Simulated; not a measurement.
# Cd/MgO/TaN: the effect of an inserted layer

Aim: how does a layer inserted at one face change the conductance of Cd/MgO/TaN? The lower electrode is Cd hcp(0001), the upper one TaN rock salt(111); the barrier is MgO rock salt(111) (O and O faces). In the first transport cell, after relaxation, the nearest pair of electrode and barrier is Cd–O at 2.04 Å, along the normal, at the lower face and N–O at 3.13 Å, at a slant, too long for a bond, at the upper one. A gap without bonds adds to the barrier. Added layers are forced onto the same net, whatever their own spacing. All share a net of side 3.03 Å, which strains the lower electrode by +0.0 %, the upper one by -3.0 % and the barrier by +0.8 %, against typed lattice constants near PBE's. The first steps treat the bulk electrodes alone.

Main program and level: unnamed code; PBE DFT, plane waves, PAW files, in the first sound run; inputs show where later runs differ.

## 1. Set-up

Symmetry: P6_3/mmc, No. 194, hexagonal system. Conventional cell: a = 3.030 Å, b = 3.030 Å, c = 5.700 Å, α = 90.00°, β = 90.00°, γ = 120.00°. Cd has 12 Cd at 3.03 to 3.34 Å nearest.

## 2. The strained electrode, 2 atoms, electrode Cd hcp(0001)

The electrode is held to the junction's net and relaxed along the normal; its spacing is used for the ideal lead layers.

input.yaml

```yaml
crystal:
  lattice:
    - [3.03, 0.0, 0.0]
    - [-1.515, 2.6240569735, 0.0]
    - [0.0, 0.0, 5.7]
  atoms:
    - { symbol: Cd, position: [0.0, 0.0, 0.0] }
    - { symbol: Cd, position: [0.3333333333, 0.6666666667, 0.5] }
kpoints:
  mp_grid: { grid: [12, 12, 6] }
scf:
  occupations: { method: fermi_dirac, width: 0.1 }
  max_iter: 150
hamiltonian:
  xc: pbe
relax:
  f_tol: 0.01
  max_steps: 40
  cell: { fix: [a, b, angles] }
```

The run is started by

```sh
$ dft run input.yaml --threads 4 --pin off --max-ram 10240MiB --backend cpu --events-out ev --progress --plain --runs-dir out
```

Numbers of over 12 decimals in the logs are rounded to 6 here.

What it wrote:

```text
Engine: dft, aarch64-unknown-linux-gnu
Pseudopotentials: kind: paw
Pseudopotential: Cd, paw, valence charge 20, recommended cutoff 420 eV (normal), Cd.paw
Functional definition: PBE
  parameter kappa = 0.804
  parameter beta = 0.066725
  exchange = pbe_x(kappa = kappa, mu = beta*pi^2/3)
  correlation = pbe_c(beta = beta)
Crystal: 2 atoms, lattice volume = 45.320 Å³
Basis set: ecut = 420 eV, 871 PW (Γ), exchange–correlation on 48×48×80 points (8 copies of the dense FFT grid, shifted against one another)
Bands: 24, of which v1, the nominal top of the filled ones, is band 20 counted from 1 (19 counted from 0)
Symmetry: 24 space group operations
Space group: P63/mmc (ITA 194), of the structure as read, at distance tolerance 3.6e-5 Å
k-points: 76 of 864
Non-local potential: Cd, projectors of the file, l = 0: 3, l = 1: 2, l = 2: 2, l = 3: 1
PAW form: soft (Blöchl's): semilocal exchange-correlation on the pseudo side does not see the compensation charge
PAW one-centre angular grid: Cd, 590 points (default); XC on 64 Gauss nodes
Initial density: superposition of atomic densities (neutral atoms: chi_scale 0, normalization atom), corrected by the library's trained network
Initial wavefunctions: pseudopotential atomic-orbital guess
Functional: x = pbe(κ = 0.804, μ = 0.219515), c = pbe(β = 0.066725)
SCF iter   1: F=—  HF=-16508.912560 eV  |F-HF|=—  |Δ(HF+E_count)|=         —  Δρ=7.33e-4  dr2=2.25e-4  ethr=1.77e-3  ⟨swp⟩=5.5  Hψ=6955  notcnv=0
preconditioner: auto → Kerker (q_TF=auto, 2.672 Å⁻¹)  [metal: Δε(μ)=0.084 eV  Ē_g=12.992 eV  σ=0.100 eV  W_gap=0.21  n_scr=22 (ndim 8)  ℏωp=27.0 eV  f_vac=0.000  D(μ)=0.64/eV (n_scr^D=2)]
SCF iter   2: F=—  HF=-16508.913091 eV  |F-HF|=—  |Δ(HF+E_count)|=   5.31e-4  Δρ=4.78e-4  dr2=1.06e-4  ethr=5.63e-7  ⟨swp⟩=2.8  Hψ=4066  notcnv=0
SCF iter   3: F=—  HF=-16508.913114 eV  |F-HF|=—  |Δ(HF+E_count)|=   2.30e-5  Δρ=7.90e-5  dr2=3.38e-6  ethr=2.65e-7  ⟨swp⟩=2.8  Hψ=2753  notcnv=0
SCF iter   4: F=—  HF=-16508.913130 eV  |F-HF|=—  |Δ(HF+E_count)|=   1.56e-5  Δρ=5.57e-5  dr2=7.48e-7  ethr=8.46e-9  ⟨swp⟩=2.0  Hψ=2838  notcnv=0
iter 5 did not close the SCF: its close was put off for the readings that it lacked (scf_convergence_deferred on its scf_iter line)
SCF iter   5: F=-16508.913130 eV  HF=-16508.913130 eV  |F-HF|=5.48e-8  |Δ(HF+E_count)|=   1.24e-7  Δρ=1.57e-5  dr2=5.26e-8  ethr=1.87e-9  ⟨swp⟩=2.1  Hψ=2858  notcnv=0
SCF iter   6: F=-16508.913130 eV  HF=-16508.913130 eV  |F-HF|=1.00e-9  |Δ(HF+E_count)|=   6.99e-8  Δρ=2.89e-6  dr2=2.79e-9  ethr=1.32e-10  ⟨swp⟩=2.0  Hψ=5688  notcnv=0
SCF 1 converged in 6 iterations: F = -16508.913130 eV  dr2 = 2.79e-9
  greatest PAW one-centre occupation: 1.000 electrons in one spin orbital (limit 2), on the Cd atom at site 1 (counted from 0), in its partial waves of l = 0
relax step   1: F+E_penalty+E_count = -16508.91312985 eV  Δ(F+E_penalty+E_count) = +0.000e0 eV  max|allowed force component| = 9.714e-17 eV/Å  Δτ_max = 0.0000 Å  P = +0.426 GPa  Ω = 45.320 Å³  fix = [a, b, alpha, beta, gamma]  reactions: a -0.209, b -0.209 GPa  (6 SCF iters, dr2 threshold 1.00e-7 eV, accepted)
Crystal: 2 atoms, lattice volume = 46.137 Å³
Basis set: ecut = 420 eV, 883 PW (Γ), exchange–correlation on 48×48×80 points (8 copies of the dense FFT grid, shifted against one another)
Initial density: handed on by an earlier stage of this run
Initial wavefunctions: those handed on with the density
iter 1 solved again at ethr=5.31e-7 eV; its pass at ethr=3.10e-3 eV (dr2=2.12e-4 eV) is discarded
SCF iter   1: F=—  HF=-16508.919051 eV  |F-HF|=—  |Δ(HF+E_count)|=         —  Δρ=6.23e-4  dr2=2.33e-4  ethr=5.31e-7  ⟨swp⟩=2.0  Hψ=10056  notcnv=0
preconditioner: auto → Kerker (q_TF=auto, 2.664 Å⁻¹)  [metal: Δε(μ)=0.079 eV  Ē_g=12.922 eV  σ=0.100 eV  W_gap=0.19  n_scr=22 (ndim 8)  ℏωp=26.8 eV  f_vac=0.000  D(μ)=0.57/eV (n_scr^D=2)]
SCF iter   2: F=—  HF=-16508.919013 eV  |F-HF|=—  |Δ(HF+E_count)|=   3.74e-5  Δρ=3.27e-4  dr2=7.92e-5  ethr=5.31e-7  ⟨swp⟩=2.2  Hψ=2598  notcnv=0
SCF iter   3: F=—  HF=-16508.918995 eV  |F-HF|=—  |Δ(HF+E_count)|=   1.78e-5  Δρ=1.29e-4  dr2=1.27e-5  ethr=1.98e-7  ⟨swp⟩=1.8  Hψ=2539  notcnv=0
SCF iter   4: F=—  HF=-16508.918994 eV  |F-HF|=—  |Δ(HF+E_count)|=   1.28e-6  Δρ=3.14e-5  dr2=4.55e-7  ethr=3.18e-8  ⟨swp⟩=2.0  Hψ=2712  notcnv=0
SCF iter   5: F=-16508.918994 eV  HF=-16508.918994 eV  |F-HF|=2.33e-10  |Δ(HF+E_count)|=   5.32e-8  Δρ=7.75e-6  dr2=1.99e-8  ethr=5.00e-10  ⟨swp⟩=4.0  Hψ=5906  notcnv=0
SCF 2 converged in 5 iterations: F = -16508.918994 eV  dr2 = 1.99e-8
relax step   2: F+E_penalty+E_count = -16508.91899403 eV  Δ(F+E_penalty+E_count) = -5.864e-3 eV  max|allowed force component| = 0.000e0 eV/Å  Δτ_max = 0.0000 Å  P = -0.242 GPa  Ω = 46.137 Å³  energy of the carried Pulay correction = -3.089e-4 eV  fix = [a, b, alpha, beta, gamma]  reactions: a -0.733, b -0.733 GPa  (5 SCF iters, dr2 threshold 2.00e-7 eV, accepted)
Crystal: 2 atoms, lattice volume = 46.771 Å³
Basis set: ecut = 420 eV, 919 PW (Γ), exchange–correlation on 48×48×80 points (8 copies of the dense FFT grid, shifted against one another)
iter 1 solved again at ethr=3.30e-7 eV; its pass at ethr=3.10e-3 eV (dr2=1.32e-4 eV) is discarded
SCF iter   1: F=—  HF=-16508.920344 eV  |F-HF|=—  |Δ(HF+E_count)|=         —  Δρ=4.50e-4  dr2=1.25e-4  ethr=3.30e-7  ⟨swp⟩=2.6  Hψ=9799  notcnv=0
preconditioner: auto → Kerker (q_TF=auto, 2.658 Å⁻¹)  [metal: Δε(μ)=0.058 eV  Ē_g=12.863 eV  σ=0.100 eV  W_gap=0.14  n_scr=22 (ndim 8)  ℏωp=26.6 eV  f_vac=0.000  D(μ)=0.52/eV (n_scr^D=2)]
SCF iter   2: F=—  HF=-16508.920314 eV  |F-HF|=—  |Δ(HF+E_count)|=   3.01e-5  Δρ=2.37e-4  dr2=4.36e-5  ethr=3.13e-7  ⟨swp⟩=2.0  Hψ=2602  notcnv=0
SCF iter   3: F=—  HF=-16508.920307 eV  |F-HF|=—  |Δ(HF+E_count)|=   7.12e-6  Δρ=9.35e-5  dr2=6.99e-6  ethr=1.09e-7  ⟨swp⟩=1.8  Hψ=2494  notcnv=0
SCF iter   4: F=—  HF=-16508.920306 eV  |F-HF|=—  |Δ(HF+E_count)|=   7.38e-7  Δρ=2.19e-5  dr2=2.28e-7  ethr=1.75e-8  ⟨swp⟩=2.0  Hψ=2713  notcnv=0
SCF iter   5: F=-16508.920306 eV  HF=-16508.920306 eV  |F-HF|=4.77e-10  |Δ(HF+E_count)|=   1.99e-8  Δρ=5.55e-6  dr2=1.05e-8  ethr=5.00e-10  ⟨swp⟩=3.9  Hψ=5629  notcnv=0
SCF 3 converged in 5 iterations: F = -16508.920306 eV  dr2 = 1.05e-8
relax step   3: F+E_penalty+E_count = -16508.92030590 eV  Δ(F+E_penalty+E_count) = -1.312e-3 eV  max|allowed force component| = 7.864e-17 eV/Å  Δτ_max = 0.0000 Å  P = -0.694 GPa  Ω = 46.771 Å³  energy of the carried Pulay correction = -5.428e-4 eV  fix = [a, b, alpha, beta, gamma]  reactions: a -1.062, b -1.062 GPa  (5 SCF iters, dr2 threshold 2.00e-7 eV, accepted)
Initial wavefunctions: pseudopotential atomic-orbital guess (no wavefunctions were taken with the density)
iter 1 solved again at ethr=4.37e-9 eV; its pass at ethr=3.10e-3 eV (dr2=1.75e-6 eV) is discarded
SCF iter   1: F=—  HF=-16508.920816 eV  |F-HF|=—  |Δ(HF+E_count)|=         —  Δρ=9.25e-5  dr2=6.81e-7  ethr=4.37e-9  ⟨swp⟩=3.5  Hψ=11960  notcnv=0
preconditioner: auto → Kerker (q_TF=auto, 2.658 Å⁻¹)  [metal: Δε(μ)=0.056 eV  Ē_g=12.856 eV  σ=0.100 eV  W_gap=0.14  n_scr=22 (ndim 8)  ℏωp=26.6 eV  f_vac=0.000  D(μ)=0.52/eV (n_scr^D=2)]
SCF iter   2: F=—  HF=-16508.920809 eV  |F-HF|=—  |Δ(HF+E_count)|=   7.14e-6  Δρ=4.61e-5  dr2=1.84e-7  ethr=1.70e-9  ⟨swp⟩=3.0  Hψ=4053  notcnv=0
SCF iter   3: F=—  HF=-16508.920809 eV  |F-HF|=—  |Δ(HF+E_count)|=   1.89e-7  Δρ=1.06e-5  dr2=1.32e-8  ethr=4.60e-10  ⟨swp⟩=2.8  Hψ=3174  notcnv=0
SCF iter   4: F=—  HF=-16508.920809 eV  |F-HF|=—  |Δ(HF+E_count)|=   8.08e-9  Δρ=1.07e-6  dr2=5.05e-10  ethr=3.29e-11  ⟨swp⟩=2.0  Hψ=2687  notcnv=0
SCF iter   5: F=—  HF=-16508.920809 eV  |F-HF|=—  |Δ(HF+E_count)|=  1.06e-10  Δρ=2.71e-7  dr2=5.70e-11  ethr=1.26e-12  ⟨swp⟩=2.6  Hψ=3219  notcnv=0
SCF iter   6: F=-16508.920809 eV  HF=-16508.920809 eV  |F-HF|=3.64e-12  |Δ(HF+E_count)|=  3.64e-12  Δρ=5.82e-8  dr2=1.53e-12  ethr=1.00e-12  ⟨swp⟩=5.0  Hψ=6607  notcnv=0
SCF 4 converged in 6 iterations: F = -16508.920809 eV  dr2 = 1.53e-12
relax step   4: F+E_penalty+E_count = -16508.92080904 eV  Δ(F+E_penalty+E_count) = -5.031e-4 eV  max|allowed force component| = 9.714e-17 eV/Å  Δτ_max = 0.0000 Å  P = -0.700 GPa  Ω = 46.771 Å³  fix = [a, b, alpha, beta, gamma]  reactions: a -1.066, b -1.066 GPa  stress off target by 3.04e-2 GPa on what of the cell is left free  SCF on the basis re-selected at this cell (its energy is not comparable with the rows above)  (6 SCF iters)
basis re-selected at this cell: Δ(F+E_penalty+E_count) = -5.031e-4 eV, ΔP = -0.006 GPa vs the last step (what re-selecting the basis moved, of the pressure what is left beyond the Pulay correction that the steps carried, after the strain that the cell walked since its last selection, with what the two solves' SCF thresholds leave and, on support functions, any second-order correction that the steps lacked; it is no m [...]
SCF converged after 6 iterations
Free energy (F): -16508.920809 eV
Harris-Foulkes:  -16508.920809 eV  (|F-HF|=3.64e-12)
Internal energy: -16508.903364 eV  (E = F + TS)
E sigma→0 (E₀):  -16508.912086 eV
Entropy (-TS):   -0.017446 eV (-8.723 meV/atom)
Fermi energy:    13.286457 eV
--- Per-component energies (eV) ---
  E_band       = -841.371432
  E_kinetic    = 1008.851299
  E_local      = -6157.772143  (includes V_loc(G=0)·N_el)
  E_nonlocal   = 64.160056
  E_hartree    = 2881.984060
  E_xc         = -353.812894
  E_vxc        = -443.727872  (∫ρ·V_xc dr)
  E_paw        = -8164.226524  (= ΣΔE_a)
  E_vpaw       = -1076.850863  (= ΣTr[D̂ρ^β])
  E_aug_tail   = 0.000025  (compensation charges beyond the density's cutoff)
  E_ewald      = -5788.087241
  E_smearing   = -0.017446  (= −TS)
  E_closure    = -0.000000  (closes the sum)
  Σ components = -16508.920809   (vs F -16508.920809, Δ=0.00e0)
--- Forces (eV/Å), atoms counted from 1 ---
  atom   1  Cd    -0.00000000     0.00000000     0.00000000
  atom   2  Cd    -0.00000000    -0.00000000     0.00000000
  max |Σ_I F_I| component: 2.78e-17 eV/Å
--- Stress (GPa, compression-positive) ---
       -1.065628      -0.000000       0.000000
       -0.000000      -1.065628       0.000000
        0.000000       0.000000       0.030363
  P = ⅓ Tr σ = -0.7003 GPa (-7.003 kbar)
--- Relaxed structure (3 steps of the walk, 3 accepted, 1 SCFs on fresh bases) ---
  F+E_penalty+E_count = -16508.92080904 eV   max|allowed force component| = 9.714e-17 eV/Å   (the final SCF, on the basis selected at the relaxed cell)
  cell:  # Å, volume = 46.7708 Å³
    - [3.030000, 0, 0.0]
    - [-1.515000, 2.624057, 0.0]
    - [0.0, 0.0, 5.882461]
  atoms:
    - { symbol: Cd, position: [9.251858539620026e-18, -5.0885221963063406e-17, 0.0] }
    - { symbol: Cd, position: [0.333333, 0.666667, 0.500000] }
```

Elapsed: 3.7 s, on 4 threads of Arm Neoverse V1, shared host; peak memory 0.3 GiB.

Relaxation path:

```
step  energy less that of the first step (eV)  largest force component (eV/Å)  pressure (GPa)  volume (Å³)
   1                                   0.0000                          0.0000            0.43        45.32
   2                                  -0.0059                          0.0000           -0.24        46.14
   3                                  -0.0072                          0.0000           -0.69        46.77
  4*                                  -0.0077                          0.0000           -0.70        46.77
```

Relaxation steps marked * repeat the geometry before them on a plane-wave basis chosen anew for their cell, so energy and pressure can jump there.

Forces are held to the 24 operations that the run works with; a distortion that breaks them can't arise in this run.

```
conventional cell, symmetrised  before  after  change
                         a (Å)   3.030  3.030  +0.0 %
                         b (Å)   3.030  3.030  +0.0 %
                         c (Å)   5.700  5.882  +3.2 %
              volume (Å³/atom)   22.66  23.39  +3.2 %
```

The relaxed structure:

```xyz
2
Lattice="3.0300 0.0000 0.0000 -1.5150 2.6241 0.0000 0.0000 0.0000 5.8825" Properties=species:S:1:pos:R:3 pbc="T T T"
Cd    0.0000    0.0000    0.0000
Cd    0.0000    1.7494    2.9412
```

This step gave:

| Item | Value |
| --- | --- |
| free energy | -16508.9208 eV |
| Fermi energy | 13.29 eV |
| pressure | -0.7003 GPa |

[end of part 1 of 8]

[Logs are printed without paths, hosts, clocks, repeated set-up lines and the standing remarks that a program may print on its own settings, such as how far it seeks lower states.]

[Hosts, paths, dates, database ids (printed as entryN), source tags and the programs' standing remarks are cut or masked in the printed files.]
